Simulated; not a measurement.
# Al-Zn-Al stack of (111) layers: electron–phonon coupling and resistivity, part 2 of 4

Aim: how strongly do electrons couple to phonons in Al-Zn-Al stack of (111) layers, and what resistivity does that give?

DFT PBEsol, scalar-relativistic, plane waves, PAW.

So far. Step 3 (Tight relaxation): Little changed from the start: no atom moved by 0.005 Å and no cell edge by 0.1 %.

## 4. Lattice stability: q 2×2×1, k 6×6×1

Couplings are defined for a stable lattice alone, so phonons come first.

input.yaml

```yaml
crystal:
  lattice:
    - [2.7410718305, 0.0, 0.0]
    - [-1.3705359153, 2.3738378388, 0.0]
    - [0.0, 0.0, 32.8662397607]
  atoms:
    - { symbol: Al, position: [0.0, 0.0, 0.166292307] }
    - { symbol: Zn, position: [0.3333333333, 0.6666666667, 0.2363081404] }
    - { symbol: Al, position: [0.6666666667, 0.3333333333, 0.3063239739] }
  periodic: [true, true, false]
kpoints:
  mp_grid: { grid: [6, 6, 1] }
hamiltonian:
  xc: pbesol
scf:
  occupations: { method: methfessel_paxton, width: 0.2 }
output:
  eigenvalues: true
phonons:
  method: dfpt
  qmesh: [2, 2, 1]
  temperatures: { t_max: 1000, t_step: 50 }
  qpath:
    path:
      - [0.0, 0.0, 0.0]
      - [0.5, 0.0, 0.0]
      - [0.33333333, 0.33333333, 0.0]
      - [0.0, 0.0, 0.0]
    npoints: 10
```

The run is started by

```sh
$ dft run input.yaml --threads 4 --pin off --max-ram 16384MiB --backend cpu --events-out ev --progress --plain --runs-dir out
```

Numbers of over 12 decimals in the logs are rounded to 6 here.

The program printed:

```text
Warning: crystal.symmetry: narrowed to the stabiliser of the run's FFT grids — unitary ops 12 → 6. A phonons.method: dfpt run fills in the rows of the dynamical matrix that it does not solve by its symmetry operations, which is exact only for operations that map its FFT grids onto themselves: filled in by any other, the frequencies could depend on the order in which like atoms are typed, or, by more than the grids' own error, on where the crystal sits among the grids' points. Excluded: 6 operations. The run can therefore solve more perturbations, solve them on more k-points, or both, and cost more. [rest of the remark cut]
[...]
Crystal: 3 atoms, lattice volume = 213.856 Å³
Basis set: ecut = 420 eV, 4171 PW (Γ), exchange–correlation on 40×40×450 points (8 copies of the dense FFT grid, shifted against one another)
Bands: 13, of which v1, the nominal top of the filled ones, is band 9 counted from 1 (8 counted from 0)
Symmetry: 12 space group operations
k-points: 7 of 36 (irreducible under 6 space group operations, time reversal used)
[...]
SCF iter   1: F=—  HF=-4329.122339 eV  |F-HF|=—  |Δ(HF+E_count)|=         —  Δρ=3.59e-3  dr2=2.99e-1  ethr=1.77e-3  ⟨swp⟩=11.9  Hψ=929  notcnv=0
[...]
SCF iter  12: F=-4329.079284 eV  HF=-4329.079284 eV  |F-HF|=2.09e-11  |Δ(HF+E_count)|=  1.64e-11  S|Δr|=    0.00e0  Δρ=1.39e-8  dr2=2.80e-13  ethr=1.00e-12  ⟨swp⟩=8.0  Hψ=535  notcnv=0
SCF 1 converged in 12 iterations: F = -4329.079284 eV  dr2 = 2.80e-13
[...]
NSCF: frozen V_eff on 7 k-points
[...]
DFPT response loops at q = (0, 0, 0) (fractional): preconditioner auto → none (partly filled bands, converged f_vac=0.711); β = 0.50; Broyden in place of MSR1
[...]
SCF converged after 12 iterations
Stability not checked: this state was not tested for a lower state beside it, because cold or Methfessel-Paxton smearing, or corrected tetrahedra, fill the levels in a way that the test cannot read (fill_not_monotonic; see scf.lower_state_search)
Free energy (F): -4329.079284 eV
[...]
Internal energy: -4329.075278 eV  (E = F + TS)
E sigma→0 (E₀):  -4329.078282 eV
Entropy (-TS):   -0.004006 eV (-1.335 meV/atom)
Fermi energy:    -4.121815 eV
Step filling:    the computed levels leave a gap of 0.0929 eV = 0.5 smearing widths at the electron count; against every level under it full and every level over it empty, smearing changes F+E_penalty+E_count by -0.646 meV and its σ→0 estimate by +0.355 meV
[...]
--- Band table (eV; the first three rows and the last of 7) ---
  k-point 0: bands = [... 5 lower, -11.1900, -11.1900, -9.9721, -7.1603, -3.2554, -1.0431 (-1.0435°), -0.0139, 0.4400]
  k-point 1: bands = [... 5 lower, -11.2319, -11.2200, -9.3894, -6.3673, -2.6091, -0.3178 (-0.3182°), 0.7119, 1.1643]
  k-point 2: bands = [... 5 lower, -11.0243, -10.1024, -7.3958, -4.1931, -2.7816, -1.9454, -0.4586, 1.3313]
  k-point 6: bands = [... 5 lower, -5.9640, -5.5887, -5.5887, -5.5579, -4.1003, -4.1003, -1.3992, -1.3579]
  ° read free of the cell's end (the report's vacuum.weakly_bound_levels)
--- Phonons (Γ-DFPT): 6 representative perturbations + reference (Σ response iterations 21) ---
  ASR residual: 5.264e-5 → 0.000e0 eV/Å²; symmetrization residual: 1.978e-6 eV/Å²
  The last average, over the group as it would stand without the narrowing to the FFT grids, took up to 2.872e-6 eV/Å² of the zone centre's force constants
  ASR residual per site (eV/Å²): 4.23e-5 5.26e-5 2.55e-5
  Γ frequencies (cm⁻¹): -14.78 -14.78 0.00 0.00 0.00 83.36 83.36 176.43 183.01
--- Phonons (arbitrary-q DFPT): 2 irreducible q on the 2×2×1 mesh ---
  q = [0.0000, 0.0000, 0.0000] (star 1, of the zone-centre solve; hermiticity 1.09e-6, symmetrization 1.21e-11, taken by the last average 7.89e-7): -14.78 -14.78 -0.00 -0.00 0.00 83.36 83.36 176.43 183.01
  q = [0.0000, -0.5000, 0.0000] (star 3, 9 solved perturbations on 13 of 36 k-point pairs; hermiticity 2.87e-7, symmetrization 1.49e-7, taken by the last average 7.87e-7): 60.98 94.09 129.00 136.71 185.60 199.58 209.70 346.83 349.21
  sum rule: each row above includes the acoustic sum rule's correction from the zone centre's row sums; it moved no ω² by more than (0.65 cm⁻¹)²
  mesh force constants: q→R imaginary residual 9.78e-18; ASR residual 5.264e-5 → 0.000e0 eV/Å²; symmetrization residual 7.105e-15 eV/Å²
  interpolated dispersion: 31 rows × 9 modes
  density of states and harmonic sums: on the 26×26×1 q-mesh, interpolated from the force constants of a 2×2×1 supercell (no non-analytic term)
  largest difference from the sums on the solved wave vectors: F 2.14e-1 eV, S 3.20e-4 and C_V 1.06e-4 eV/K
  zero-point energy: 0.094990 eV/cell   skipped modes (ω ≤ 0): 6, of them read as no rigid motion or as one in doubt: 3 (1.183e-2 modes/cell left out, lowest -14.78 cm⁻¹)   left out of the sums: 1.81e-3 of the cell's modes: C_V's classical limit lies that fraction below 3 k_B per atom; for a crystal, a wire or a layer, F and S can be off by more, and a phonons.interpolated_qmesh denser along its periods is the remedy for the sampling
```

The job ended after 18 s (4 threads of Arm Neoverse V1, shared host; peak memory 0.71 GiB; 64 s of CPU time).

A gap read on the k-mesh alone can miss the band edges.

This step gave:

| Property | Result |
| --- | --- |
| gap by band count | 0.09287 eV |
| metallic on mesh | no |
| gap on the k-mesh | 0.09287 eV |
| direct gap on mesh | 0.8178 eV |
| VBM k | 0, 0.3333, 0 |
| CBM k | 0.3333, 0.3333, 0 |
| share of imaginary modes in the plain interpolation between solved wavevectors | 5.00e-4 |
| highest frequency, solved or plainly interpolated | 349.2 cm⁻¹ |

Solved on the 2×2×1 mesh alone; all other wavevectors are interpolated. The phonon branches at the labelled points (cm⁻¹):

```csv
point,branch 1,branch 2,branch 3,branch 4,branch 5,branch 6,branch 7,branch 8,branch 9
Γ,-15,-15,0,0,0,83,83,176,183
halfway,55,65,111,144,153,163,168,249,250
M,61,94,129,137,186,200,210,347,349
halfway,81,96,133,134,177,241,246,336,337
K,95,95,130,155,155,302,302,302,304
halfway,57,84,111,162,166,178,180,268,268
Γ,-15,-15,0,0,0,83,83,176,183
```

The phonon branches as a text plot (rows in cm⁻¹):

```
    342 |                 **********
    326 |               **          **       **
    311 |             **              ***  **  ***
    296 |                               ***       **
    281 |           **                **   **
    266 |                           **       **     **
    251 |         **               **
    235 |                         **           ***    ***
    220 |                      ****
    205 |       **      ********                  **
    190 |***  **      ************                       **  ****
    175 |*****************        ****       *********     ******
    160 |     **********              *******     *********
    144 |     **  **    ****        *****  *******    ***
    129 |   **  **        *********************          ****
    114 |     ************                     *******   ****
     99 | ********        *********************   **  ***  *****
     84 |***  **      ****         ***     ****     **   ********
     69 |   **    ****        *****            *****  ***  *****
     53 | **  ****************                      *******
     38 | ******                                         *******
     23 | ****                                             *****
      8 | **                                                 ***
     -7 |*                                                      *
         Γ                   M           K                      Γ
```

Among the solved wavevectors the lowest mode, translations apart, is -14.8 cm⁻¹, imaginary.

## 5. Lattice stability: q 3×3×1, k 9×9×1

An imaginary mode on so few k-points may come from the sampling, so the phonons are repeated with another q and k mesh.

input.yaml, as its differences from that of step 4:

```diff
@@ -11,3 +11,3 @@
 kpoints:
-  mp_grid: { grid: [6, 6, 1] }
+  mp_grid: { grid: [9, 9, 1] }
 hamiltonian:
@@ -20,3 +20,3 @@
   method: dfpt
-  qmesh: [2, 2, 1]
+  qmesh: [3, 3, 1]
   temperatures: { t_max: 1000, t_step: 50 }
```

The program printed:

```text
[...]
Crystal: 3 atoms, lattice volume = 213.856 Å³
Basis set: ecut = 420 eV, 4171 PW (Γ), exchange–correlation on 40×40×450 points (8 copies of the dense FFT grid, shifted against one another)
Bands: 13, of which v1, the nominal top of the filled ones, is band 9 counted from 1 (8 counted from 0)
Symmetry: 12 space group operations
k-points: 12 of 81 (irreducible under 6 space group operations, time reversal used)
[...]
SCF iter   1: F=—  HF=-4329.229141 eV  |F-HF|=—  |Δ(HF+E_count)|=         —  Δρ=2.75e-3  dr2=2.11e-1  ethr=1.77e-3  ⟨swp⟩=11.8  Hψ=1618  notcnv=0
[...]
SCF iter   9: F=-4329.202654 eV  HF=-4329.202654 eV  |F-HF|=5.90e-10  |Δ(HF+E_count)|=   1.07e-8  S|Δr|=    0.00e0  Δρ=5.95e-8  dr2=5.82e-12  ethr=1.00e-12  ⟨swp⟩=13.7  Hψ=1730  notcnv=0
SCF 1 converged in 9 iterations: F = -4329.202654 eV  dr2 = 5.82e-12
[...]
phonons: the bands overlap, so this run is a metal and interpolates without the dipole-dipole term. If the crystal is really an insulator or semiconductor, its LO-TO splitting is missing
[...]
SCF converged after 9 iterations
[...]
Free energy (F): -4329.202654 eV
[...]
Internal energy: -4329.201902 eV  (E = F + TS)
E sigma→0 (E₀):  -4329.202466 eV
Entropy (-TS):   -0.000752 eV (-0.251 meV/atom)
Fermi energy:    -4.003221 eV
[...]
--- Band table (eV; the first three rows and the last of 12) ---
  k-point 0: bands = [... 5 lower, -11.1727, -11.1727, -9.8650, -7.0470, -3.1590, -0.9897 (-0.9903°), 0.0008, 0.4547]
  k-point 1: bands = [... 5 lower, -11.2027, -11.1867, -9.6121, -6.6891, -2.8706, -0.6622 (-0.6627°), 0.3235, 0.7808]
  k-point 2: bands = [... 5 lower, -11.2215, -11.0652, -8.7827, -5.6650, -2.0164, 0.2231 (0.2228°), 1.2742, 1.3600]
  k-point 11: bands = [... 5 lower, -5.8174, -5.4397, -5.4397, -5.3705, -3.9492, -3.9492, -1.3027, -1.2491]
  ° read free of the cell's end (the report's vacuum.weakly_bound_levels)
[...]
ASR residual: 5.130e-5 → 0.000e0 eV/Å²; symmetrization residual: 1.728e-6 eV/Å²
[...]
ASR residual per site (eV/Å²): 3.49e-5 5.13e-5 1.34e-5
  Γ frequencies (cm⁻¹): 0.00 0.00 0.00 54.85 54.85 82.61 82.61 161.36 193.19
--- Phonons (arbitrary-q DFPT): 3 irreducible q on the 3×3×1 mesh ---
[...]
q = [0.3333, 0.3333, 0.0000] (star 2, 6 solved perturbations in 192 linear systems a pass and spin channel, the states on 45 of 81 k-point pairs; hermiticity 1.39e-6, symmetrization 7.65e-7, taken by the last average 9.38e-7): 106.42 106.42 121.91 168.91 168.91 273.33 273.33 278.46 313.85
[...]
interpolated dispersion: 31 rows × 9 modes
[...]
zero-point energy: 0.094317 eV/cell   skipped modes (ω ≤ 0): 3   left out of the sums: 4.57e-4 of the cell's modes: C_V's classical limit lies that fraction below 3 k_B per atom; for a crystal, a wire or a layer, F and S can be off by more, and a phonons.interpolated_qmesh denser along its periods is the remedy for the sampling
```

Wall time 50 s (4 threads); peak memory 0.83 GiB; 3.2 min of CPU time.

Numbers from this step:

| Quantity | Value |
| --- | --- |
| metallic on mesh | yes |
| gap on the k-mesh | 0 eV |
| zero point energy | 0.09432 eV/cell |
| share of imaginary modes in the plain interpolation between solved wavevectors | 0 |
| highest frequency, solved or plainly interpolated | 340.5 cm⁻¹ |

Solved on the 3×3×1 mesh alone; all other wavevectors are interpolated. The phonon branches at the labelled points (cm⁻¹):

```csv
point,branch 1,branch 2,branch 3,branch 4,branch 5,branch 6,branch 7,branch 8,branch 9
Γ,0,0,0,55,55,83,83,161,193
halfway,58,64,100,141,142,154,196,245,253
M,73,101,138,155,174,188,193,340,340
halfway,88,102,132,162,173,221,229,321,331
K,106,106,122,169,169,273,273,278,314
halfway,63,83,98,144,173,175,196,261,270
Γ,0,0,0,55,55,83,83,161,193
```

The phonon branches as a text plot (rows in cm⁻¹):

```
    333 |               *************
    319 |               **         ***************
    305 |             **             *       **
    291 |           **                ***  **  *****
    277 |           **                  ***         **
    262 |                             ***  **       **
    248 |         **                 ***     **
    234 |                          **        **       ***
    220 |       **                **           ***
    206 |       **             ****               **     **
    192 |***********************                  ***************
    177 |     **      ******************     *****  **   **
    163 |*******    **  ****   *******************           ****
    149 |     **  ******    ***                   ***********
    135 |   **  ****      ***********                 ***  **
    121 |   ******      **           **********          **
    106 |   ****  ******  ************************
     92 | **    **    ****         ***       **   **************
     78 |*******    **    *********            *******       ****
     64 | ****    ********                          *****  *****
     50 |*    ****                                    *****  ****
     35 | ******                                         ****
     21 | ****                                             *****
      7 |***                                                 ****
         Γ                   M           K                      Γ
```

Among the solved wavevectors the lowest mode, translations apart, is 54.9 cm⁻¹, so these are real on this k mesh.

(Continued in part 3 of 4.)

[Logs are printed without paths, hosts, clocks, repeated set-up lines and the standing remarks that a program may print on its own settings, such as how far it seeks lower states.]

[Hosts, paths, dates, database ids (printed as entryN), source tags and the programs' standing remarks are cut or masked in the printed files.]
